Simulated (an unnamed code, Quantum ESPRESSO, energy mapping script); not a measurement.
**MnI2 monolayer: energy mapping under PBE, QE, GBRV**

How strongly do the moments of MnI2 monolayer couple under PBE, QE, GBRV? The plan is to run several orders and fit a Heisenberg model.

Main program and level: Quantum ESPRESSO 7.5; PBE; plane waves, collinear spin, no spin–orbit coupling.

## (1) Starting point

The cell holds 3 atoms: 1 Mn and 2 I. Its edges and angles: a = 4.160 Å, b = 4.160 Å, c = 18.410 Å, α = 90.0°, β = 90.0°, γ = 120.0°. It derives from MnI2. one layer cut from the bulk crystal, unrelaxed, 15 A of vacuum. Vacuum lies along c.

A plain semilocal functional is the cheapest rung. It tends to spread open shells too far. These runs use Quantum ESPRESSO.

## (2) Order 1: parallel, cell A of 6 atoms

The parallel order is the zero of energy for this cell and mesh.

The potential files are GBRV's for PBE; pw.x takes the functional from them.

File pw.in:

```
&control
  calculation = 'scf'
  prefix = 'pw'
  outdir = './tmp/'
  pseudo_dir = './pseudo/'
  verbosity = 'low'
/
&system
  ibrav = 0
  nat = 6
  ntyp = 2
  ecutwfc = 45
  ecutrho = 360
  nbnd = 46
  occupations = 'smearing'
  smearing = 'fd'
  degauss = 0.00367493
  nspin = 2
  starting_magnetization(1) = 0.3000
/
&electrons
  conv_thr = 1.5e-08
  electron_maxstep = 120
  mixing_beta = 0.3
  mixing_mode = 'plain'
/
ATOMIC_SPECIES
  Mn 54.9380 Mn.upf
  I 126.9045 I.upf
CELL_PARAMETERS angstrom
  4.16000019 0.00000000 0.00000000
  -4.16000018 7.20533168 0.00000000
  0.00000000 0.00000000 18.41000000
ATOMIC_POSITIONS crystal
  Mn 0.00000000 0.00000000 0.50000000
  Mn 0.00000000 0.50000000 0.50000000
  I 0.66666667 0.16666667 0.59261300
  I 0.66666667 0.66666667 0.59261300
  I 0.33333333 0.33333333 0.40738700
  I 0.33333333 0.83333333 0.40738700
K_POINTS automatic
  6 3 1 0 0 0
```

Run with:

```
> OMP_NUM_THREADS=1 mpirun -n 8 pw.x -nk 4 -in pw.in > pw.out
```

The log of the run:

```text
Program PWSCF v.7.5 starts
[...]
unit-cell volume          =    3723.8975 (a.u.)^3
     number of atoms/cell      =            6
[...]
number of electrons       =        58.00
     number of Kohn-Sham states=           46
     kinetic-energy cutoff     =      45.0000  Ry
     charge density cutoff     =     360.0000  Ry
     scf convergence threshold =      1.5E-08
[...]
Exchange-correlation= SLA  PW   PBE  PBE
[...]
atomic species   magnetization
[...]
4 Sym. Ops., with inversion, found
[...]
number of k points=     8  Fermi-Dirac smearing, width (Ry)=  0.0037
[...]
iteration #  1     ecut=    45.00 Ry     beta= 0.30
[...]
total energy              =    -685.12657387 Ry
     estimated scf accuracy    <       0.38515612 Ry
     total magnetization       =    10.00 Bohr mag/cell
     absolute magnetization    =    10.00 Bohr mag/cell
     iteration #  2     ecut=    45.00 Ry     beta= 0.30
[...]
total energy              =    -685.19849468 Ry
     estimated scf accuracy    <       0.05342886 Ry
     total magnetization       =    10.00 Bohr mag/cell
     absolute magnetization    =    10.00 Bohr mag/cell
     iteration #  3     ecut=    45.00 Ry     beta= 0.30
[...]
total energy              =    -685.21246989 Ry
     estimated scf accuracy    <       0.01527273 Ry
     total magnetization       =    10.00 Bohr mag/cell
     absolute magnetization    =    10.00 Bohr mag/cell
     iteration #  4     ecut=    45.00 Ry     beta= 0.30
[...]
total energy              =    -685.21868694 Ry
     estimated scf accuracy    <       0.00593333 Ry
     total magnetization       =    10.00 Bohr mag/cell
     absolute magnetization    =    10.00 Bohr mag/cell
     iteration #  5     ecut=    45.00 Ry     beta= 0.30
[...]
total energy              =    -685.21930790 Ry
     estimated scf accuracy    <       0.00008226 Ry
     total magnetization       =    10.00 Bohr mag/cell
     absolute magnetization    =    10.00 Bohr mag/cell
     iteration #  6     ecut=    45.00 Ry     beta= 0.30
[...]
total energy              =    -685.21939074 Ry
     estimated scf accuracy    <       0.00003076 Ry
     total magnetization       =    10.00 Bohr mag/cell
     absolute magnetization    =    10.00 Bohr mag/cell
     iteration #  7     ecut=    45.00 Ry     beta= 0.30
[...]
total energy              =    -685.21940570 Ry
     estimated scf accuracy    <       0.00000982 Ry
     total magnetization       =    10.00 Bohr mag/cell
     absolute magnetization    =    10.00 Bohr mag/cell
     iteration #  8     ecut=    45.00 Ry     beta= 0.30
[...]
total energy              =    -685.21940560 Ry
     estimated scf accuracy    <       0.00000237 Ry
     total magnetization       =    10.00 Bohr mag/cell
     absolute magnetization    =    10.00 Bohr mag/cell
     iteration #  9     ecut=    45.00 Ry     beta= 0.30
[...]
total energy              =    -685.21940687 Ry
     estimated scf accuracy    <       0.00000051 Ry
     total magnetization       =    10.00 Bohr mag/cell
     absolute magnetization    =    10.00 Bohr mag/cell
     iteration # 10     ecut=    45.00 Ry     beta= 0.30
[...]
total energy              =    -685.21940718 Ry
     estimated scf accuracy    <       0.00000002 Ry
     total magnetization       =    10.00 Bohr mag/cell
     absolute magnetization    =    10.00 Bohr mag/cell
     iteration # 11     ecut=    45.00 Ry     beta= 0.30
[...]
Magnetic moment per site  (integrated on atomic sphere of radius R)
     atom   1 (R=0.292)  charge= 13.5839  magn=  4.4971
     atom   2 (R=0.292)  charge= 13.5839  magn=  4.4971
     atom   3 (R=0.292)  charge=  4.7176  magn=  0.0976
     atom   4 (R=0.292)  charge=  4.7176  magn=  0.0976
     atom   5 (R=0.292)  charge=  4.7176  magn=  0.0976
     atom   6 (R=0.292)  charge=  4.7176  magn=  0.0976
     End of self-consistent calculation
 ------ SPIN UP ------------
          k = 0.0000 0.0000 0.0000 ( 19039 PWs)   bands (ev):
   -83.2072 -83.2072 -51.9473 -51.9465 -51.9463 -51.9463 -51.9359 -51.9357
   -14.4302 -13.9352 -13.7722 -13.6999  -6.2732  -5.8994  -5.3702  -4.9771
    -4.9771  -4.9454  -4.9136  -4.2700  -4.2700  -4.2465  -4.1258  -3.9818
    -3.9752  -3.9460  -3.6600  -3.3052  -2.5610  -2.5610  -2.1232  -1.9289
    -1.7122  -1.7122   1.0077   1.3553   2.4193   2.8988   3.3229   3.4234
     3.9926   4.0304   4.3598   4.3598   4.4337   4.9558
          k = 0.0000 0.1925 0.0000 ( 19033 PWs)   bands (ev):
   -83.2072 -83.2072 -51.9470 -51.9466 -51.9465 -51.9464 -51.9358 -51.9357
   -14.2957 -13.9852 -13.8652 -13.7310  -5.8362  -5.7335  -5.3524  -5.1489
    -4.9382  -4.9380  -4.9165  -4.4848  -4.3261  -4.3002  -4.2035  -4.1300
    -3.9572  -3.5432  -3.2914  -3.1997  -3.1587  -2.7742  -2.3714  -2.3074
    -1.9036  -1.8096   1.4495   1.9856   2.9956   3.0308   3.5689   3.6395
     3.8993   4.0871   4.3651   4.7563   4.7897   5.0486
          k = 0.1667 0.0962 0.0000 ( 19049 PWs)   bands (ev):
[...]
4.0780   4.0871   4.6937   4.7238   4.7897   4.9529
          k = 0.1667 0.2887 0.0000 ( 18958 PWs)   bands (ev):
[...]
4.3939   4.3939   4.4879   4.4879   5.0108   5.0110
          k = 0.3333 0.1925 0.0000 ( 18984 PWs)   bands (ev):
[...]
4.3651   4.6937   4.7239   4.7562   5.0486   5.1136
          k = 0.3333-0.0000 0.0000 ( 18983 PWs)   bands (ev):
[...]
4.3939   4.4878   5.0104   5.1948   5.3036   5.5192
          k =-0.5000-0.2887 0.0000 ( 18932 PWs)   bands (ev):
[...]
4.0304   4.0304   4.9558   4.9558   5.8114   5.8115
          k =-0.5000-0.0962 0.0000 ( 19000 PWs)   bands (ev):
[...]
4.6937   4.6937   4.7238   4.7238   5.3213   5.3213
 ------ SPIN DOWN ----------
          k = 0.0000 0.0000 0.0000 ( 19039 PWs)   bands (ev):
[...]
4.3700   4.6571   4.6999   5.1032   5.1032   5.6226
          k = 0.0000 0.1925 0.0000 ( 19033 PWs)   bands (ev):
[...]
4.3173   4.4494   4.4626   5.1931   5.1937   5.4594
          k = 0.1667 0.0962 0.0000 ( 19049 PWs)   bands (ev):
[...]
4.4626   4.5213   5.1183   5.1930   5.2417   5.5897
          k = 0.1667 0.2887 0.0000 ( 18958 PWs)   bands (ev):
[...]
4.6633   4.6633   4.9180   4.9180   5.4101   5.4101
          k = 0.3333 0.1925 0.0000 ( 18984 PWs)   bands (ev):
[...]
4.5212   5.1182   5.1940   5.2414   5.4592   5.5346
          k = 0.3333-0.0000 0.0000 ( 18983 PWs)   bands (ev):
[...]
4.6632   4.9180   5.4101   5.4855   5.6092   5.8140
          k =-0.5000-0.2887 0.0000 ( 18932 PWs)   bands (ev):
[...]
4.6999   4.6999   5.6226   5.6226   5.8950   5.8952
          k =-0.5000-0.0962 0.0000 ( 19000 PWs)   bands (ev):
   -78.2255 -78.2255 -47.0761 -47.0761 -47.0754 -47.0754 -47.0616 -47.0616
   -13.6972 -13.6972 -13.5719 -13.5719  -5.5185  -5.5185  -5.0029  -5.0029
    -4.1681  -4.1681  -3.8483  -3.8483  -3.6902  -3.6902  -3.4196  -3.4196
    -0.1663  -0.1663   0.1440   0.1440   0.1896   0.1896   0.5411   0.5411
     0.7655   0.7655   2.6054   2.6054   3.9605   3.9605   4.5212   4.5212
     5.1182   5.1182   5.2414   5.2414   5.5344   5.5344
     the Fermi energy is    -1.0995 ev
!    total energy              =    -685.21940734 Ry
     estimated scf accuracy    <          1.7E-09 Ry
     smearing contrib. (-TS)   =      -0.00000008 Ry
     internal energy E=F+TS    =    -685.21940725 Ry
     The total energy is F=E-TS. E is the sum of the following terms:
     one-electron contribution =   -1630.78894812 Ry
     hartree contribution      =     817.89108969 Ry
     xc contribution           =    -247.00909840 Ry
     ewald contribution        =     374.68754958 Ry
     total magnetization       =    10.00 Bohr mag/cell
     absolute magnetization    =    10.00 Bohr mag/cell
     convergence has been achieved in  11 iterations
=------------------------------------------------------------------------------=
   JOB DONE.
=------------------------------------------------------------------------------=
```

Elapsed: 73 s, on 8 MPI ranks of Arm Neoverse V1, shared host; peak memory 2.8 GiB; 9.7 min of CPU time.

Spin moment in the sphere by atom:

| atom | spin moment in the sphere (μB) |
| --- | --- |
| Mn1 | 4.50 |
| Mn2 | 4.50 |
| I3 | 0.10 |
| I4 | 0.10 |
| I5 | 0.10 |
| I6 | 0.10 |

The run ends ferromagnetic.

## (3) Run 2 (compensated +−; cell A, 6 atoms)

This order reverses 4 of the 6 neighbours at 4.16 Å and 4 of the 6 neighbours at 7.21 Å, counted for an average magnetic atom.

Edit pw.in of step 2 so:

```diff
@@ -10,6 +10,6 @@
   nat = 6
-  ntyp = 2
+  ntyp = 3
   ecutwfc = 45
   ecutrho = 360
-  nbnd = 46
+  nbnd = 41
   occupations = 'smearing'
@@ -19,2 +19,3 @@
   starting_magnetization(1) = 0.3000
+  starting_magnetization(2) = -0.3000
 /
@@ -27,3 +28,4 @@
 ATOMIC_SPECIES
-  Mn 54.9380 Mn.upf
+  Mn1 54.9380 Mn.upf
+  Mn2 54.9380 Mn.upf
   I 126.9045 I.upf
@@ -34,4 +36,4 @@
 ATOMIC_POSITIONS crystal
-  Mn 0.00000000 0.00000000 0.50000000
-  Mn 0.00000000 0.50000000 0.50000000
+  Mn1 0.00000000 0.00000000 0.50000000
+  Mn2 0.00000000 0.50000000 0.50000000
   I 0.66666667 0.16666667 0.59261300
```

The log of the run:

```text
[banner, memory and clock lines left out]
Program PWSCF v.7.5 starts
[...]
unit-cell volume          =    3723.8975 (a.u.)^3
     number of atoms/cell      =            6
[...]
number of electrons       =        58.00
     number of Kohn-Sham states=           41
     kinetic-energy cutoff     =      45.0000  Ry
     charge density cutoff     =     360.0000  Ry
     scf convergence threshold =      1.5E-08
[...]
Exchange-correlation= SLA  PW   PBE  PBE
[...]
atomic species   magnetization
[...]
4 Sym. Ops., with inversion, found
[...]
number of k points=     8  Fermi-Dirac smearing, width (Ry)=  0.0037
[...]
iteration #  1     ecut=    45.00 Ry     beta= 0.30
[...]
total energy              =    -685.13183793 Ry
     estimated scf accuracy    <       0.37620767 Ry
     total magnetization       =     0.00 Bohr mag/cell
     absolute magnetization    =     9.59 Bohr mag/cell
     iteration #  2     ecut=    45.00 Ry     beta= 0.30
[...]
total energy              =    -685.19938154 Ry
     estimated scf accuracy    <       0.05631102 Ry
     total magnetization       =     0.00 Bohr mag/cell
     absolute magnetization    =     9.42 Bohr mag/cell
     iteration #  3     ecut=    45.00 Ry     beta= 0.30
[...]
total energy              =    -685.21410707 Ry
     estimated scf accuracy    <       0.01531487 Ry
     total magnetization       =     0.00 Bohr mag/cell
     absolute magnetization    =     9.53 Bohr mag/cell
[...]
total energy              =    -685.22088813 Ry
[...]
iteration # 10     ecut=    45.00 Ry     beta= 0.30
[...]
total energy              =    -685.22088838 Ry
     estimated scf accuracy    <       0.00000004 Ry
     total magnetization       =     0.00 Bohr mag/cell
     absolute magnetization    =     9.58 Bohr mag/cell
     iteration # 11     ecut=    45.00 Ry     beta= 0.30
[...]
Magnetic moment per site  (integrated on atomic sphere of radius R)
     atom   1 (R=0.292)  charge= 13.5853  magn=  4.4727
     atom   2 (R=0.292)  charge= 13.5853  magn= -4.4727
     atom   3 (R=0.292)  charge=  4.7166  magn=  0.0286
     atom   4 (R=0.292)  charge=  4.7166  magn= -0.0286
     atom   5 (R=0.292)  charge=  4.7166  magn= -0.0286
     atom   6 (R=0.292)  charge=  4.7166  magn=  0.0286
     End of self-consistent calculation
 ------ SPIN UP ------------
          k = 0.0000 0.0000 0.0000 ( 19039 PWs)   bands (ev):
   -83.1811 -78.2175 -51.9212 -51.9208 -51.9093 -47.0670 -47.0637 -47.0580
   -14.3647 -13.8868 -13.7220 -13.6435  -6.0652  -5.6454  -5.2729  -4.8854
    -4.8828  -4.3251  -4.1913  -4.0284  -3.8672  -3.5755  -3.4239  -3.2504
[...]
4.1850
          k = 0.0000 0.1925 0.0000 ( 19033 PWs)   bands (ev):
[...]
4.0888
          k = 0.1667 0.0962 0.0000 ( 19049 PWs)   bands (ev):
[...]
4.2267
[...]
k = 0.3333-0.0000 0.0000 ( 18983 PWs)   bands (ev):
[...]
k =-0.5000-0.2887 0.0000 ( 18932 PWs)   bands (ev):
[...]
k =-0.5000-0.0962 0.0000 ( 19000 PWs)   bands (ev):
[...]
------ SPIN DOWN ----------
[...]
k = 0.1667 0.2887 0.0000 ( 18958 PWs)   bands (ev):
[...]
k = 0.3333 0.1925 0.0000 ( 18984 PWs)   bands (ev):
[...]
k = 0.3333-0.0000 0.0000 ( 18983 PWs)   bands (ev):
[...]
k =-0.5000-0.2887 0.0000 ( 18932 PWs)   bands (ev):
[...]
4.4003
          k =-0.5000-0.0962 0.0000 ( 19000 PWs)   bands (ev):
[...]
-3.7624  -3.4191  -3.3924  -2.3464  -2.1159  -0.0327   0.0250   0.1894
     0.5459   0.7342   1.6259   2.5711   3.7158   3.7576   4.2791   4.3189
     4.8406
     the Fermi energy is    -1.0751 ev
!    total energy              =    -685.22088852 Ry
     estimated scf accuracy    <          8.4E-09 Ry
     smearing contrib. (-TS)   =      -0.00000001 Ry
     internal energy E=F+TS    =    -685.22088851 Ry
     The total energy is F=E-TS. E is the sum of the following terms:
     one-electron contribution =   -1630.84076226 Ry
     hartree contribution      =     817.93239072 Ry
     xc contribution           =    -247.00006654 Ry
     ewald contribution        =     374.68754958 Ry
     total magnetization       =     0.00 Bohr mag/cell
     absolute magnetization    =     9.58 Bohr mag/cell
     convergence has been achieved in  11 iterations
```

It took 72 s on 8 MPI ranks; peak memory 3 GiB; 9.5 min of CPU time.

Spin moment in the sphere by atom:

| atom | spin moment in the sphere (μB) |
| --- | --- |
| Mn1 | 4.47 |
| Mn2 | -4.47 |
| I3 | 0.03 |
| I4 | -0.03 |
| I5 | -0.03 |
| I6 | 0.03 |

The run ends antiferromagnetic, 10.08 meV a magnetic atom below the parallel order of its cell.

## (4) Run 3 (parallel; cell B, 9 atoms)

A new cell needs its own zero of energy.

File pw.in:

```
&control
  calculation = 'scf'
  prefix = 'pw'
  outdir = './tmp/'
  pseudo_dir = './pseudo/'
  verbosity = 'low'
/
&system
  ibrav = 0
  nat = 9
  ntyp = 2
  ecutwfc = 45
  ecutrho = 360
  nbnd = 67
  occupations = 'smearing'
  smearing = 'fd'
  degauss = 0.00367493
  nspin = 2
  starting_magnetization(1) = 0.3000
/
&electrons
  conv_thr = 2.2e-08
  electron_maxstep = 120
  mixing_beta = 0.3
  mixing_mode = 'plain'
/
ATOMIC_SPECIES
  Mn 54.9380 Mn.upf
  I 126.9045 I.upf
CELL_PARAMETERS angstrom
  0.00000000 7.20533168 0.00000000
  -6.24000028 10.80799752 0.00000000
  0.00000000 0.00000000 18.41000000
ATOMIC_POSITIONS crystal
  Mn 0.00000000 0.00000000 0.50000000
  Mn 0.00000000 0.33333333 0.50000000
  Mn 0.00000000 0.66666667 0.50000000
  I 0.66666667 0.66666667 0.59261300
  I 0.66666667 0.00000000 0.59261300
  I 0.66666667 0.33333333 0.59261300
  I 0.33333333 0.00000000 0.40738700
  I 0.33333333 0.33333333 0.40738700
  I 0.33333333 0.66666667 0.40738700
K_POINTS automatic
  6 6 1 0 0 0
```

Run with:

```
> OMP_NUM_THREADS=1 mpirun -n 8 pw.x -nk 8 -in pw.in > pw.out
```

The log of the run:

```text
[banner, memory and clock lines left out]
Program PWSCF v.7.5 starts
[...]
unit-cell volume          =    5585.8462 (a.u.)^3
     number of atoms/cell      =            9
[...]
number of electrons       =        87.00
     number of Kohn-Sham states=           67
     kinetic-energy cutoff     =      45.0000  Ry
     charge density cutoff     =     360.0000  Ry
[...]
internal energy E=F+TS    =   -1027.82941353 Ry
     The total energy is F=E-TS. E is the sum of the following terms:
     one-electron contribution =   -2446.18485383 Ry
     hartree contribution      =    1226.83665641 Ry
     xc contribution           =    -370.51254117 Ry
     ewald contribution        =     562.03132506 Ry
     total magnetization       =    15.00 Bohr mag/cell
     absolute magnetization    =    15.00 Bohr mag/cell
     convergence has been achieved in  11 iterations
[key lines of the parts left out:]
!    total energy              =   -1027.82941361 Ry
the Fermi energy is    -1.1026 ev
```

It took 4.3 min on 8 MPI ranks; peak memory 10 GiB; 34 min of CPU time.

The run ends ferromagnetic. For each magnetic atom its energy differs from the parallel run of the first cell by -1.37 meV, an error that one common reference would have brought in.

## (5) Run 4 (uncompensated ++−; cell B, 9 atoms)

This order reverses 4 of the 6 neighbours at 4.16 Å and 0 of the 6 neighbours at 7.21 Å, counted for an average magnetic atom.

Edit pw.in of step 4 so:

```diff
@@ -10,6 +10,6 @@
   nat = 9
-  ntyp = 2
+  ntyp = 3
   ecutwfc = 45
   ecutrho = 360
-  nbnd = 67
+  nbnd = 62
   occupations = 'smearing'
@@ -19,2 +19,3 @@
   starting_magnetization(1) = 0.3000
+  starting_magnetization(2) = -0.3000
 /
@@ -27,3 +28,4 @@
 ATOMIC_SPECIES
-  Mn 54.9380 Mn.upf
+  Mn1 54.9380 Mn.upf
+  Mn2 54.9380 Mn.upf
   I 126.9045 I.upf
@@ -34,5 +36,5 @@
 ATOMIC_POSITIONS crystal
-  Mn 0.00000000 0.00000000 0.50000000
-  Mn 0.00000000 0.33333333 0.50000000
-  Mn 0.00000000 0.66666667 0.50000000
+  Mn1 0.00000000 0.00000000 0.50000000
+  Mn1 0.00000000 0.33333333 0.50000000
+  Mn2 0.00000000 0.66666667 0.50000000
   I 0.66666667 0.66666667 0.59261300
```

The log of the run:

```text
[banner, memory and clock lines left out]
Program PWSCF v.7.5 starts
[...]
unit-cell volume          =    5585.8462 (a.u.)^3
     number of atoms/cell      =            9
[...]
number of electrons       =        87.00
     number of Kohn-Sham states=           62
     kinetic-energy cutoff     =      45.0000  Ry
     charge density cutoff     =     360.0000  Ry
[...]
internal energy E=F+TS    =   -1027.83190171 Ry
     The total energy is F=E-TS. E is the sum of the following terms:
     one-electron contribution =   -2446.26868797 Ry
     hartree contribution      =    1226.90363240 Ry
     xc contribution           =    -370.49817119 Ry
     ewald contribution        =     562.03132506 Ry
     total magnetization       =     5.00 Bohr mag/cell
     absolute magnetization    =    14.36 Bohr mag/cell
     convergence has been achieved in  11 iterations
[key lines of the parts left out:]
!    total energy              =   -1027.83190172 Ry
the Fermi energy is    -1.0740 ev
```

The job ended after 4.1 min (8 MPI ranks; peak memory 9.7 GiB).

The run ends ferrimagnetic, 11.28 meV a magnetic atom below the parallel order of its cell.

[end of part 1 of 2]

[Logs and program files are shortened in this print: banners, set-up blocks, solver, clock and traceback lines can be left out without a mark of their own.]

[Logs are printed without paths, hosts, clocks, repeated set-up lines and the standing remarks that a program may print on its own settings, such as how far it seeks lower states.]

[Hosts, paths, dates, database ids (printed as entryN), source tags and the programs' standing remarks are cut or masked in the printed files.]

[Where a cell is said to come from a database of computed structures, the database is the Materials Project.]
